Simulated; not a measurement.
# The potential step between two gates: 1T-HfS2 bilayer, AA

Two oppositely charged gates put a neutral stack in a displacement field D. The voltage between them is D/ε₀ times an electrical distance, shorter than the real one because the stack screens.

Set-up. Plane waves with PAW datasets (the program's set soft_2), PBE-D3(BJ); isolated slab, charged sheets 4.5 Å from the outer atoms behind model barriers, atoms held. Voltages count from the uncharged case.

| run | D/ε₀ (V/nm) | step in an electron's potential, upper less lower gate (eV) |
| --- | --- | --- |
| run 1 | −3.619 | −3.001 |
| run 2 | −1.810 | −1.501 |
| run 3 | 0.000 | 0.000 |
| run 4 | 1.810 | 1.501 |
| run 5 | 3.619 | 3.001 |
| run 6 | 5.428 | ? |

Q: Estimate the withheld value from the rows shown.

A least-squares line through the 5 rows shown has slope 0.8292 and intercept 0.0000; no row lies more than 0.001 eV off it. The size of the slope, 0.829 nm, is the electrical distance; the sheets are 1.771 nm apart, and screening reaches beyond the outer atoms. At 5.428 it gives 0.8292 × 5.428 + 0.0000 = 4.501 eV, beyond the rows fitted. Rounding and scatter of the rows alone allow about ±0.001 eV there.

The run itself gives 4.498 eV: a miss of −0.003 eV, or 0.1 % of the value. Screening stays linear to within 1 % over this range.

**Limits.** The gates are model sheets, not atoms. Spin-orbit coupling is left out, which changes the bands of elements this heavy.

Wall times in the study that this comes from, which may hold more runs than are used here (PBE-D3(BJ), HfS2, 6 atoms, cutoff 420 eV), all on 4 threads of Arm Neoverse V2, shared host:

| run | k-mesh | runs | wall time |
| --- | --- | --- | --- |
| cell relaxation | 12×12×1 | 1 | 60 s |
| SCF, bands and DOS | 24×24×1 | 3 | 73 to 80 s each |
| SCF and bands | 24×24×1 | 3 | 78 to 82 s each |
